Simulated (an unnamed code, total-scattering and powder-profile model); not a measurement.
## Local structure from G(r)

The sample is crystalline SrNiBr6. G(r) = 4πr[ρ(r) − ρ₀] is calculated in real space: each pair gives a Gaussian of variance (Ui + Uj)(1 − δ₂/r² + Qbroad²r²) and weight bi bj/⟨b⟩², damped by exp(−(Qdamp r)²/2) and cut at Qmax. Settings: X-ray weights (bi = Z), Uiso Sr 0.0082, Br 0.0072, Ni 0.0103 Å², Qmax 35 Å⁻¹, Qdamp 0.06 Å⁻¹, Qbroad 0 Å⁻¹, δ₂ 0 Å², r up to 12.0 Å.

r in Å, G in Å⁻²: 1.00 -0.5, 1.20 -0.5, 1.40 -0.6, 1.60 -0.7, 1.80 -0.8, 2.00 -0.9, 2.20 -0.4, 2.40 0.5, 2.60 -0.8, 2.80 -1.2, 3.00 -0.2, 3.20 1.4, 3.40 2.9, 3.60 -0.1, 3.80 -0.6, 4.00 -1.1, 4.20 0.2, 4.40 0.4, 4.60 -0.3, 4.80 0.7, 5.00 -0.4, 5.20 0.1, 5.40 -0.7, 5.60 -1.2, 5.80 -0.6, 6.00 -0.5, 6.20 0.2, 6.40 2.2, 6.60 1.8, 6.80 0.2, 7.00 -0.7, 7.20 0.3, 7.40 -0.1, 7.60 -1.1, 7.80 -0.1, 8.00 -0.1, 8.20 -0.4, 8.40 -0.3, 8.60 -0.8, 8.80 -0.8, 9.00 0.0, 9.20 1.4, 9.40 1.7, 9.60 2.4, 9.80 0.4, 10.00 -1.6, 10.20 -1.5, 10.40 -1.0, 10.60 -1.0, 10.80 -0.5, 11.00 0.4, 11.20 -0.2, 11.40 -0.6, 11.60 2.4, 11.80 1.7, 12.00 0.3

Q: Which pairs make the first peaks, at what distances and how many?

| maximum (Å) | G (Å⁻²) | heaviest pairs near it |
| --- | --- | --- |
| 2.37 | 0.5 | Br–Ni 2.377 Å, 1 per Br on average |
| 3.37 | 3.1 | Br–Br 3.354 to 3.416 Å, 6 per Br on average |

Weights bi bj/⟨b⟩² an atom pair: Sr–Sr 1.21, Sr–Br 1.12, Sr–Ni 0.89, Br–Br 1.03, Br–Ni 0.82, Ni–Ni 0.66.

Further pairs under 3.3 Å, not among the heaviest above: Sr–Br 3.110 Å, 6 per Sr.

Some elements scatter nearly alike (Sr and Br), so their split among the neighbours comes from the model, not from G(r).

Below the shortest distance G follows −4πρ₀r with ρ₀ = 0.0361 Å⁻³, a slope of -0.454 Å⁻³. The cut at Qmax adds ripples of period 2π/Qmax = 0.18 Å.

The structure:

Space group R-3 (no. 148), a = 6.4258 Å, c = 18.5949 Å.

| site | atom | x | y | z |
| --- | --- | --- | --- | --- |
| 3b | Sr | 1/3 | 2/3 | 1/6 |
| 18f | Br | 0.9301 | 0.6641 | 0.2599 |
| 3a | Ni | 0 | 0 | 0 |

The structure is made up (other elements in a known structure type) and was relaxed with DFT (PBEsol) in that symmetry; it need not be stable.

Measured cost: 63 s on 4 threads of AMD EPYC 7B13 (Zen 3), shared host (unnamed code, cell relaxation, PBEsol, spin-polarised, SrNiBr6, 8 atoms, k-mesh 5×5×5, cutoff 420 eV).

[A formula made up here can match a known compound.]
